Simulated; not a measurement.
# The 1T-HfS2 bilayer (AA) between two gates, part 3 of 3

How do the bands of the 1T-HfS2 bilayer (AA) follow a displacement field between two gates?

Plane-wave DFT, PBE-D3(BJ), built-in PAW.

So far, gap along the path (eV): step 3 (gated layer, displacement field 0) 1.13; step 4 (displacement field 1.81 V/nm) 1.00; step 5 (displacement field -1.81 V/nm) 1.00; step 6 (displacement field 3.62 V/nm) 0.822.

## (7) Gated layer, displacement field -3.62 V/nm

input.yaml reads:

```yaml
crystal:
  lattice:
    - [3.6117830919, 0.0, 0.0]
    - [-1.805891546, 3.1278959106, 0.0]
    - [0.0, 0.0, 48.1093374792]
  atoms:
    - { symbol: S, position: [0.6666666667, 0.3333333333, 0.4094839179] }
    - { symbol: Hf, position: [0.0, 0.0, 0.4397904011] }
    - { symbol: S, position: [0.3333333333, 0.6666666667, 0.4700327492] }
    - { symbol: S, position: [0.6666666667, 0.3333333333, 0.5299672508] }
    - { symbol: Hf, position: [0.0, 0.0, 0.5602095989] }
    - { symbol: S, position: [0.3333333333, 0.6666666667, 0.5905160821] }
  periodic: [true, true, false]
  symmetry: { detect: true }
kpoints:
  mp_grid: { grid: [24, 24, 1] }
  band_path:
    path: [[0, 0, 0], [0.5, 0, 0], [0.33333333, 0.33333333, 0], [0, 0, 0]]
    npoints: 16
hamiltonian:
  xc: pbe
  dispersion: d3bj
scf:
  occupations: { method: fermi_dirac, width: 0.02585 }
  convergence: { dr2_threshold: 1.0e-10 }
output:
  forces: true
  eigenvalues: true
  dos: { projected: true, e_range: [-3, 3], de: 0.01 }
  write_potential: true
  write_density: true
  volumetric_format: npy
  elf: true
external_charges:
  - { charge: 0, barrier: 10, axis: 3, height: 31.409, sigma: 0.25 }
  - { charge: 0.022595, axis: 3, height: 32.909, sigma: 0.42 }
  - { charge: 0, barrier: 10, axis: 3, height: 16.7, sigma: 0.25 }
  - { charge: -0.022595, axis: 3, height: 15.2, sigma: 0.42 }
```

Run with:

```sh
dft run input.yaml --threads 4 --pin off --max-ram 6144MiB --backend cpu --events-out ev --progress --plain --runs-dir out
```

Numbers of over 12 decimals in the logs are rounded to 6 here.

What it wrote:

```text
[...]
Crystal: 6 atoms, lattice volume = 543.505 Å³
Basis set: ecut = 420 eV, 10481 PW (Γ), exchange–correlation on 50×50×648 points (8 copies of the dense FFT grid, shifted against one another)
Bands: 46, of which v1, the nominal top of the filled ones, is band 38 counted from 1 (37 counted from 0)
Symmetry: 6 space group operations
k-points: 61 of 576 (time reversal used)
[...]
--- Band table (eV; the first three rows and the last of 61) ---
  k-point 0: bands = [... 34 lower, -6.5052, -6.5052, -6.1165, -6.1165, -4.4258, -4.4258, -4.0500, -4.0500, ... 4 higher]
  k-point 1: bands = [... 34 lower, -6.5736, -6.5624, -6.2587, -6.1727, -4.4067, -4.3560, -4.0305, -3.9799, ... 4 higher]
  k-point 2: bands = [... 34 lower, -6.7098, -6.6550, -6.4955, -6.3179, -4.4036, -4.1712, -4.0271, -3.7950, ... 4 higher]
  k-point 60: bands = [... 34 lower, -8.3664, -8.0548, -7.9474, -7.8938, -3.6620, -3.2717, -2.9193, -2.8928, ... 4 higher]
[key lines of the parts left out:]
SCF converged after 16 iterations
Free energy (F): -35061.990316 eV
Fermi energy:    -5.719637 eV
```

It took 79 s on 4 threads of Arm Neoverse V2, shared host; peak memory 1.7 GiB.

The gap, the smaller of path and mesh, is 0.822 eV.

## (8) Gated layer, displacement field 5.43 V/nm

input.yaml: that of step 7 with these lines changed.

```diff
@@ -35,4 +35,4 @@
   - { charge: 0, barrier: 10, axis: 3, height: 31.409, sigma: 0.25 }
-  - { charge: 0.022595, axis: 3, height: 32.909, sigma: 0.42 }
+  - { charge: -0.033892, axis: 3, height: 32.909, sigma: 0.42 }
   - { charge: 0, barrier: 10, axis: 3, height: 16.7, sigma: 0.25 }
-  - { charge: -0.022595, axis: 3, height: 15.2, sigma: 0.42 }
+  - { charge: 0.033892, axis: 3, height: 15.2, sigma: 0.42 }
```

What it wrote:

```text
[...]
Crystal: 6 atoms, lattice volume = 543.505 Å³
Basis set: ecut = 420 eV, 10481 PW (Γ), exchange–correlation on 50×50×648 points (8 copies of the dense FFT grid, shifted against one another)
Bands: 46, of which v1, the nominal top of the filled ones, is band 38 counted from 1 (37 counted from 0)
Symmetry: 6 space group operations
k-points: 61 of 576 (time reversal used)
[...]
--- Band table (eV; the first three rows and the last of 61) ---
  k-point 0: bands = [... 34 lower, -6.6028, -6.5879, -6.0307, -6.0307, -4.5231, -4.5231, -3.9636, -3.9636, ... 4 higher]
  k-point 1: bands = [... 34 lower, -6.6598, -6.5533, -6.1733, -6.0870, -4.5041, -4.4533, -3.9442, -3.8935, ... 4 higher]
  k-point 2: bands = [... 34 lower, -6.8067, -6.5798, -6.4488, -6.2326, -4.5011, -4.2687, -3.9412, -3.7085, ... 4 higher]
  k-point 60: bands = [... 34 lower, -8.4259, -8.0011, -7.8441, -7.8221, -3.7573, -3.1876, -3.0076, -2.9835, ... 4 higher]
[key lines of the parts left out:]
SCF converged after 15 iterations
Free energy (F): -35061.950377 eV
Fermi energy:    -5.724741 eV
```

It took 80 s on 4 threads; peak memory 1.7 GiB.

The gap, the smaller of path and mesh, is 0.641 eV.

## (9) The series together

This step: plane-wave DFT, PBE-D3(BJ), built-in PAW; response to a displacement field between two gates.

The potential behind each gate is read from every run and counted from the uncharged case.

Numbers from this step:

```yaml
electrostatic_distance_between_the_gates: 8.290 Å
geometric_distance_between_the_gates: 17.71 Å
```

Electron's potential behind the upper gate less behind the lower, less the value without field. Table of step of the electron's potential energy between the gates by displacement field D/eps0:

| displacement field D/eps0 (V/nm) | step of the electron's potential energy between the gates (eV) |
| --- | --- |
| -3.62 | -3.00 |
| -1.81 | -1.50 |
| 0.00 | 0 |
| 1.81 | 1.50 |
| 3.62 | 3.00 |
| 5.43 | 4.50 |

The smaller of the gaps on the path and on the k-mesh, counted as 0 under 0.03 eV. The gap by displacement field D/eps0:

| displacement field D/eps0 (V/nm) | gap (eV) |
| --- | --- |
| -3.62 | 0.822 |
| -1.81 | 1.00 |
| 0.00 | 1.13 |
| 1.81 | 1.00 |
| 3.62 | 0.822 |
| 5.43 | 0.641 |

By hand: 5.43 V/nm over the 17.71 Å between the sheets would give 9.61 V in vacuum; the run has 4.50 V, as over 8.29 Å.

## (10) The same run with other settings

This step: plane-wave DFT, PBE-D3(BJ), built-in PAW.

A run with a changed input: it repeats the earlier run at 1.81 V/nm with scf.lower_state_search to off, basis.ecutwfc to 14.7 Ry and kpoints.mp_grid.grid from [24, 24, 1] to [36, 36, 1].

input.yaml, the sections that differ from step 8:

```yaml
kpoints:
  mp_grid: { grid: [36, 36, 1] }
  band_path:
    path: [[0, 0, 0], [0.5, 0, 0], [0.33333333, 0.33333333, 0], [0, 0, 0]]
    npoints: 16
scf:
  occupations: { method: fermi_dirac, width: 0.02585 }
  convergence: { dr2_threshold: 1.0e-10 }
  lower_state_search: "off"
output:
  forces: true
  eigenvalues: true
  write_potential: true
  write_density: true
  volumetric_format: npy
external_charges:
  - { charge: 0, barrier: 10, axis: 3, height: 31.409, sigma: 0.25 }
  - { charge: -0.011297, axis: 3, height: 32.909, sigma: 0.42 }
  - { charge: 0, barrier: 10, axis: 3, height: 16.7, sigma: 0.25 }
  - { charge: 0.011297, axis: 3, height: 15.2, sigma: 0.42 }
basis:
  ecutwfc: "14.7 Ry"
# crystal, hamiltonian: as in step 8
```

What it wrote:

```text
Warning: basis.ecutwfc = 200.003689 eV is below the records' recommended 420 eV, and the density's cutoff is lower with it unless basis.ecutrho_ratio is high enough to keep the records' density cutoff: compare with a run at a higher cutoff
[...]
Crystal: 6 atoms, lattice volume = 543.505 Å³
Basis set: ecut = 200.003689 eV, 3381 PW (Γ), exchange–correlation on 36×36×450 points (8 copies of the dense FFT grid, shifted against one another)
Bands: 46, of which v1, the nominal top of the filled ones, is band 38 counted from 1 (37 counted from 0)
Symmetry: 6 space group operations
k-points: 127 of 1296 (time reversal used)
[...]
SCF iter   1: F=—  HF=-35054.400229 eV  |F-HF|=—  |Δ(HF+E_count)|=         —  Δρ=3.23e-2  dr2=7.76e0  ethr=3.10e-3  ⟨swp⟩=12.7  Hψ=36621  notcnv=0  defer=1
[...]
SCF iter  16: F=-35049.205366 eV  HF=-35049.205366 eV  |F-HF|=8.73e-11  |Δ(HF+E_count)|=  1.60e-10  Δρ=3.58e-8  dr2=1.59e-11  ethr=1.00e-12  ⟨swp⟩=7.9  Hψ=35113  notcnv=0
SCF 1 converged in 16 iterations: F = -35049.205366 eV  dr2 = 1.59e-11
[...]
SCF converged after 16 iterations
Free energy (F): -35049.205366 eV
[...]
Internal energy: -35049.205366 eV  (E = F + TS)
E sigma→0 (E₀):  -35049.205366 eV
Fermi energy:    -5.890314 eV
[...]
--- Forces (eV/Å), atoms and charges each counted from 1 ---
  atom   1  S     -0.00000000    -0.00000000     0.04874579
  atom   2  Hf     0.00000000     0.00000000     0.10660661
  atom   3  S      0.00000000     0.00000000    -0.10479974
  atom   4  S     -0.00000000    -0.00000000     0.04088583
  atom   5  Hf     0.00000000     0.00000000     0.03059256
  atom   6  S      0.00000000     0.00000000    -0.11887265
  external charge   1     0.00000000     0.00000000     0.01919495
  external charge   2     0.00000000     0.00000000    -0.00124082
  external charge   3     0.00000000     0.00000000    -0.02192070
  external charge   4     0.00000000     0.00000000     0.00080361
  max |Σ_I F_I| component, the external charges' with the atoms': 4.56e-6 eV/Å
--- Band table (eV; the first three rows and the last of 127) ---
  k-point 0: bands = [... 34 lower, -6.5636, -6.5636, -6.3530, -6.3530, -4.5395, -4.5395, -4.3495, -4.3495, ... 4 higher]
  k-point 1: bands = [... 34 lower, -6.6291, -6.5932, -6.4225, -6.3811, -4.5382, -4.5176, -4.3442, -4.3239, ... 4 higher]
  k-point 2: bands = [... 34 lower, -6.7339, -6.6705, -6.6036, -6.4577, -4.5182, -4.4274, -4.3263, -4.2363, ... 4 higher]
  k-point 126: bands = [... 34 lower, -8.5022, -8.2859, -8.2278, -8.1539, -3.8311, -3.6087, -3.0859, -3.0640, ... 4 higher]
```

Wall time 50 s (4 threads); peak memory 0.96 GiB.

| quantity | this run | earlier run | difference |
| --- | --- | --- | --- |
| gap along the path (eV) | 0.9567 | 1.002 | -0.045 |
| smallest direct gap along the path (eV) | 1.814 | 1.874 | -0.060 |
| gap on the k-mesh (eV) | 0.9567 | 1.002 | -0.045 |
| potential beyond the upper barrier and gate, less the barrier, from the Fermi level (eV) | 6.590 | 6.467 | 0.12 |

What moves beyond 0.01 in its unit (for the dipole 0.5 % and 5e-5 e·Å): potential beyond the upper barrier and gate, less the barrier, from the Fermi level (+0.123 eV), smallest direct gap along the path (-0.06 eV), gap along the path (-0.0454 eV) and gap on the k-mesh (-0.0454 eV).

The change shows in the results, which are not taken further.

## (11) The same run with other settings

Another changed input: it repeats the earlier run at 1.81 V/nm with scf.initial_density.chi_scale to 0.1.

input.yaml: that of step 10 with these lines changed.

```diff
@@ -15,3 +15,3 @@
 kpoints:
-  mp_grid: { grid: [36, 36, 1] }
+  mp_grid: { grid: [24, 24, 1] }
   band_path:
@@ -25,3 +25,3 @@
   convergence: { dr2_threshold: 1.0e-10 }
-  lower_state_search: "off"
+  initial_density: { chi_scale: 0.1 }
 output:
@@ -37,3 +37 @@
   - { charge: 0.011297, axis: 3, height: 15.2, sigma: 0.42 }
-basis:
-  ecutwfc: "14.7 Ry"
```

What it wrote:

```text
[...]
Crystal: 6 atoms, lattice volume = 543.505 Å³
Basis set: ecut = 420 eV, 10481 PW (Γ), exchange–correlation on 50×50×648 points (8 copies of the dense FFT grid, shifted against one another)
Bands: 46, of which v1, the nominal top of the filled ones, is band 38 counted from 1 (37 counted from 0)
Symmetry: 6 space group operations
k-points: 61 of 576 (time reversal used)
[...]
SCF iter   1: F=—  HF=-35065.488782 eV  |F-HF|=—  |Δ(HF+E_count)|=         —  Δρ=3.06e-2  dr2=2.01e1  ethr=3.10e-3  ⟨swp⟩=14.1  Hψ=19058  notcnv=0
[...]
SCF iter  18: F=-35062.014302 eV  HF=-35062.014302 eV  |F-HF|=2.47e-10  |Δ(HF+E_count)|=  2.47e-10  Δρ=5.38e-8  dr2=4.80e-11  ethr=1.00e-12  ⟨swp⟩=26.0  Hψ=27259  notcnv=0
SCF 1 converged in 18 iterations: F = -35062.014302 eV  dr2 = 4.80e-11
[...]
SCF converged after 18 iterations
Free energy (F): -35062.014302 eV
[...]
Internal energy: -35062.014302 eV  (E = F + TS)
E sigma→0 (E₀):  -35062.014302 eV
Fermi energy:    -5.716277 eV
[...]
--- Forces (eV/Å), atoms and charges each counted from 1 ---
  atom   1  S     -0.00000000    -0.00000000    -0.01893508
  atom   2  Hf     0.00000000     0.00000000     0.07198329
  atom   3  S      0.00000000     0.00000000    -0.03048684
  atom   4  S     -0.00000000    -0.00000000    -0.03388063
  atom   5  Hf     0.00000000     0.00000000     0.06597974
  atom   6  S     -0.00000000     0.00000000    -0.05189141
  external charge   1     0.00000000     0.00000000     0.01719650
  external charge   2     0.00000000     0.00000000    -0.00102238
  external charge   3     0.00000000     0.00000000    -0.01996078
  external charge   4     0.00000000     0.00000000     0.00102168
  max |Σ_I F_I| component, the external charges' with the atoms': 4.08e-6 eV/Å
--- Band table (eV; the first three rows and the last of 61) ---
  k-point 0: bands = [... 34 lower, -6.4113, -6.4113, -6.2030, -6.2030, -4.3295, -4.3295, -4.1395, -4.1395, ... 4 higher]
  k-point 1: bands = [... 34 lower, -6.5338, -6.4690, -6.3448, -6.2587, -4.3104, -4.2597, -4.1199, -4.0693, ... 4 higher]
  k-point 2: bands = [... 34 lower, -6.7311, -6.6174, -6.5262, -6.4030, -4.3073, -4.1162, -4.0748, -3.8845, ... 4 higher]
  k-point 60: bands = [... 34 lower, -8.3158, -8.1004, -8.0446, -7.9522, -3.5716, -3.3549, -2.8407, -2.8178, ... 4 higher]
```

The job ended after 84 s (4 threads; peak memory 1.5 GiB).

| quantity | this run | earlier run | difference |
| --- | --- | --- | --- |
| gap along the path (eV) | 1.002 | 1.002 | 0 |
| smallest direct gap along the path (eV) | 1.874 | 1.874 | -1.0e-6 |
| gap on the k-mesh (eV) | 1.002 | 1.002 | -7.9e-7 |
| potential beyond the upper barrier and gate, less the barrier, from the Fermi level (eV) | 6.467 | 6.467 | 0 |

Nothing in the table moves by 0.01 in its unit. The run took 18 SCF cycles against 16.

The change did no harm here.

## (12) What came out

| Item | Value |
| --- | --- |
| gap with uncharged gates | 1.13 eV |
| electrostatic distance between the gates | 8.29 Å |
| geometric distance between the gates | 17.7 Å |
| gap at 5.43 V/nm | 0.641 eV |

What this shows: The gap goes from 1.13 to 0.64 eV at 5.4 V/nm. The layers screen the field: the voltage is that of a vacuum gap 9.4 Å narrower than the real distance. The gates are charged sheets behind model barriers, not atoms. Gaps are the smaller of those on the path and on the mesh; band edges between these points would make them smaller still. Spin-orbit coupling is left out, which matters for the bands of elements this heavy.

[Logs are printed without paths, hosts, clocks, repeated set-up lines and the standing remarks that a program may print on its own settings, such as how far it seeks lower states.]

[Hosts, paths, dates, database ids (printed as entryN), source tags and the programs' standing remarks are cut or masked in the printed files.]

[Maps of the electrostatic potential energy from the program leave out the sawtooth potential of an applied field or a dipole correction, so their vacuum need not be flat; planar profiles and work functions include it.]
